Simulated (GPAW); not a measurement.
# rock-salt (TiN)₁₋ₓ(TiC)ₓ at x = 0.5: the Ti K absorption edge, part 3 of 3

Aim: the Ti K edge in rock-salt (TiN)₁₋ₓ(TiC)ₓ at x = 0.5, one member of a composition series.

GPAW 26.7.0; X-ray absorption from dipole matrix elements to empty bands, plane-wave PAW LDA.

So far. Step 5 (Spectrum with XCH, Ti atom 1): Main maxima below 29 eV (height): 4.7 eV (0.56) and 17.2 eV (2.43). A K edge sees empty p states. The first eV above the zero hold little dipole weight, as the lowest empty bands are of d character; the main edge, of 4p character, rises through 0.6 near 9 eV above the zero. Step 5 (Spectrum with XCH, Ti atom 1): The total-energy difference is 4970.32 eV.

## 7. Spectrum with XCH, N atom 8

The holes are 6.1 Å apart. The excited electron is kept in the cell, where it fills the lowest empty states and screens the hole. After the field has converged, empty bands are computed with the density fixed and the dipole matrix elements are summed.

The absorber has 6 Ti at 2.14 Å (octahedral).

Input file xas.py:

```python
import numpy as np
from ase import Atoms
from ase.parallel import parprint, paropen
from gpaw import GPAW, PW, FermiDirac, Mixer, MixerDif, setup_paths
from gpaw.test import gen
setup_paths.insert(0, '.')
gen('N', name='fch1s', xcname='LDA', corehole=(1, 0, 1), write_xml=True)
from gpaw.mpi import world
world.barrier()

atoms = Atoms('TiCTiCTiCTiNTiCTiNTiNTiN',
    cell=[[0, 4.284, 4.284],
     [4.284, 0, 4.284],
     [4.284, 4.284, 0]],
    scaled_positions=[[0.9983196, 0.0008092, 0.0014806],
     [0.7494623, 0.2502654, 0.2510039],
     [0.9991693, 0.0018112, 0.500575],
     [0.749416, 0.2502006, 0.7508558],
     [0.998853, 0.4995792, 0.0022434],
     [0.7495167, 0.7503741, 0.2506277],
     [0.9986559, 0.5002009, 0.5002674],
     [0.7494984, 0.7503608, 0.7508232],
     [0.5002203, 0.0002671, 0.0013849],
     [0.2494663, 0.2503439, 0.2507593],
     [0.4998969, 0.0010299, 0.4993659],
     [0.249522, 0.2503943, 0.7507781],
     [0.4998275, 0.4985305, 0.0012247],
     [0.249493, 0.7502767, 0.2509708],
     [0.50083, 0.4996907, 0.5004204],
     [0.2493748, 0.7502753, 0.7509059]],
    pbc=True)
atoms.calc = calc = GPAW(legacy_gpaw=True, mode=PW(500, force_complex_dtype=True), xc='LDA', setups={7: 'fch1s'},
    kpts={'size': (5, 5, 5), 'gamma': True}, occupations=FermiDirac(0.1),
    charge=-1, mixer=Mixer(0.1, 5, 50), maxiter=150,
    convergence={'density': 0.0001, 'eigenstates': 1e-6}, txt='scf.txt')
energy = atoms.get_potential_energy() + calc.get_reference_energy()
ef = calc.get_fermi_level()
out = dict(energy=energy, fermi=ef, forces=atoms.get_forces().tolist())
parprint(f'all-electron energy {energy:.4f} eV, Fermi level {ef:.4f} eV')
ev = np.array([[calc.get_eigenvalues(k, s) for k in range(len(calc.get_ibz_k_points()))] for s in range(calc.get_number_of_spins())])
out['homo'], out['lumo'], out['counts'] = ev[ev < ef].max(), ev[ev > ef].min(), sorted(set((ev < ef).sum((0, 2)).tolist()))
out['filled'] = (ev[:, 0] < ef).sum(1).tolist()

from ase.units import Ha
from gpaw.xas import dipole_matrix_elements
nb = int(calc.get_number_of_electrons() / 2) + 122
top, nb = nb, nb + 8 + nb // 12
nscf = calc.fixed_density(kpts={'size': (6, 6, 6), 'gamma': True}, nbands=nb,
    convergence={'bands': top, 'eigenstates': 5e-3}, maxiter=60, txt='nscf.txt')
cell = atoms.cell.array
ops = [cell.T @ U.T @ np.linalg.inv(cell.T) for U in nscf.wfs.kd.symmetry.op_scc]
E = np.arange(-6, 30, 0.1)
fwhm = np.interp(E, [4, 25], [0.9, 3.5])
Y, X, zero, highest = 0, 0, 1e9, 1e9
for spin in range(nscf.get_number_of_spins()):
    wfs = nscf.wfs
    mine = wfs.bd.get_slice()  # this rank's bands
    A = dipole_matrix_elements(wfs.setups[7])
    eps = np.zeros((wfs.kd.nibzkpts, nb))
    d = np.zeros((3, A.shape[1], wfs.kd.nibzkpts, nb), complex)
    for kpt in wfs.kpt_u:
        if kpt.s == spin and 7 in kpt.P_ani:
            eps[kpt.k, mine] = kpt.eps_n * Ha
            d[:, :, kpt.k, mine] = (kpt.weight * wfs.nspins / 2) ** 0.5 * np.inner(A, kpt.P_ani[7])
    world.sum(eps)
    world.sum(d)
    T = np.einsum('amkn,bmkn->abkn', d, d.conj()).real
    T = sum(np.einsum('ai,ijkn,bj->abkn', R, T, R) for R in ops) / len(ops)
    empty = eps > ef
    zero, highest = min(zero, eps[empty].min()), min(highest, eps[:, top - 1].min())
    lines = [(eps, T, empty)] if spin == 0 else lines + [(eps, T, empty)]
for eps, T, empty in lines:
    f = np.einsum('aakn->akn', T).reshape(3, -1)
    x = eps.ravel() - zero
    w = np.interp(x, E, fwhm) / 2.35482
    g = np.exp(-0.5 * ((E[:, None] - x) / w) ** 2) / (w * (2 * np.pi) ** 0.5)
    Y = Y + (f * empty.ravel()) @ g.T
    X = X + (f * ~empty.ravel()) @ g.T
out.update(E=E.round(2).tolist(), xas=Y.tolist(), xes=X.tolist(), zero=zero, valid=highest - zero, nk=len(eps), nb=nb)
for i in range(0, len(E), 10):
    parprint(f'{E[i]:7.2f}', *(f'{v:10.3e}' for v in Y[:, i]))
import json
with paropen('out.json', 'w') as f:
    json.dump(out, f)
```

The run is started by

```console
$ OMP_NUM_THREADS=1 mpirun -n 4 gpaw python xas.py
```

Numbers of over 12 decimals in the logs are rounded to 6 here.

The program printed:

```text
Input parameters:
  charge: -1
  convergence: {density: 0.0001,
                eigenstates: 1e-06}
  kpts: {gamma: True,
         size: (5, 5, 5)}
  maxiter: 150
  mixer: {backend: pulay,
          beta: 0.1,
          method: separate,
          nmaxold: 5,
          weight: 50}
  mode: {ecut: 500.0,
         force_complex_dtype: True,
         name: pw}
  occupations: {fixmagmom: False,
[...]
*p    :     0.074148
*d    :     0.000000
--------------------------------

Diagonalizing with gridspacing h=0.050

state   all-electron     PAW
-------------------------------
2s:      -1.332146    -1.333594
2p:      -0.925852    -0.929974
*d:                   -0.063788
*f:                   -0.013854
-------------------------------
all-electron energy -195106.7577 eV, Fermi level 11.1864 eV
[...]
28.00  1.349e-04  1.353e-04  1.358e-04
  29.00  1.573e-04  1.577e-04  1.582e-04
[key lines of the parts left out:]
Converged after 27 iterations.
Dipole moment: (-0.839399, 0.078402, 0.349107) |e|*Ang
Free energy:   -173.296500
Fermi level: 11.18636
```

Elapsed: 13 min, on 4 MPI ranks of Arm Neoverse V1, shared host; peak memory 1.1 GiB; 53 min of CPU time.

The N K spectrum, N atom 8, excited-electron core hole (neutral cell) (energy from the lowest empty level; intensity scaled to a mean of 1 over the first 20 eV):

| E (eV) | intensity |
| --- | --- |
| -2.0 | 0.00 |
| -1.4 | 0.00 |
| -0.8 | 0.02 |
| -0.2 | 0.34 |
| 0.4 | 1.00 |
| 1.0 | 1.58 |
| 1.6 | 2.29 |
| 2.2 | 2.71 |
| 2.8 | 1.51 |
| 3.4 | 0.57 |
| 4.0 | 0.34 |
| 4.6 | 0.76 |
| 5.2 | 1.41 |
| 5.8 | 1.48 |
| 6.4 | 0.82 |
| 7.0 | 0.30 |
| 7.6 | 0.32 |
| 8.2 | 0.57 |
| 8.8 | 0.84 |
| 9.4 | 1.00 |
| 10.0 | 1.18 |
| 10.6 | 1.44 |
| 11.2 | 1.63 |
| 11.8 | 1.73 |
| 12.4 | 1.76 |
| 13.0 | 1.57 |
| 13.6 | 1.20 |
| 14.2 | 0.86 |
| 14.8 | 0.61 |
| 15.4 | 0.45 |
| 16.0 | 0.39 |
| 16.6 | 0.41 |
| 17.2 | 0.46 |
| 17.8 | 0.49 |
| 18.4 | 0.50 |
| 19.0 | 0.49 |
| 19.6 | 0.46 |
| 20.2 | 0.43 |
| 20.8 | 0.38 |
| 21.4 | 0.34 |
| 22.0 | 0.31 |
| 22.6 | 0.30 |
| 23.2 | 0.29 |
| 23.8 | 0.31 |
| 24.4 | 0.34 |
| 25.0 | 0.40 |
| 25.6 | 0.49 |
| 26.2 | 0.62 |
| 26.8 | 0.77 |
| 27.4 | 0.93 |
| 28.0 | 1.08 |
| 28.6 | 1.20 |
| 29.2 | 1.28 |
| 29.8 | 1.31 |

Main maxima below 24 eV (height): 2.1 eV (2.74), 5.6 eV (1.55), 12.2 eV (1.77) and 18.3 eV (0.50). A K edge sees empty p states; the first features are N p mixed into the empty d states of the Ti neighbours, and the broad ones above probably into the cations' higher empty bands.

The total-energy difference is 401.41 eV. One term is added: -7.76 eV, since the hole is spin-paired here and a spin-polarised one costs that much less in the free atom (computed apart). The photon energy is then 393.65 eV. The functional leaves an error in such absolute values: in the free atom LDA prices this hole 3.5 eV below PBE (computed apart), and PBE is itself good to a few eV.

## 8. Summary of results

```json
{
  "absorber and edge": "Ti K, atom 1 of the ground-state input (counted from 1)",
  "surroundings": "3 C at 2.14 Å and 3 N at 2.14 Å (octahedral)",
  "highest intensity below 24 eV": "17.2 eV above the zero, height 2.43",
  "photon energy of the zero, with the added terms": "4947.6 eV (raw 4970.3 eV; LDA puts this hole about 13 eV below PBE, itself good to a few eV)"
}
```

**Reading.** The Ti K edge of atom 1, with 3 C at 2.14 Å and 3 N at 2.14 Å (octahedral), has its highest intensity of the first 24 eV at 17.2 eV above the zero, near 4965 eV in photon energy (LDA puts this hole about 13 eV below PBE, itself good to a few eV), 2.4 times the mean level of the first 20 eV (Gaussian full width 0.94 eV up to 4 eV, rising linearly to 3.5 eV at 25 eV). The strongest dipole feature below the main edge lies at 4.7 eV (height 0.56); the site lacks an inversion centre, which allows local p–d mixing besides the mixing with the neighbours' empty states; the run doesn't separate the two. Quadrupole 1s→3d transitions, which feed the pre-edge, are not in the dipole spectrum. The holes are only 6.1 Å apart, so the shape is probably not converged with cell size; no larger cell was run here.

[Banner, clock and machine lines of the logs are left out without a mark of their own.]

[Logs are printed without paths, hosts, clocks, repeated set-up lines and the standing remarks that a program may print on its own settings, such as how far it seeks lower states.]

[Hosts, paths, dates, database ids (printed as entryN), source tags and the programs' standing remarks are cut or masked in the printed files.]

[Lists of maxima count a maximum above −3 eV only where it reaches 4 % of the highest in the window and stands out from its surroundings by 2 % of it (1.5 % where it reaches 55 %); shoulders and weaker maxima are passed over, and of the rest the first, up to two pre-edge ones and the few strongest are named.]
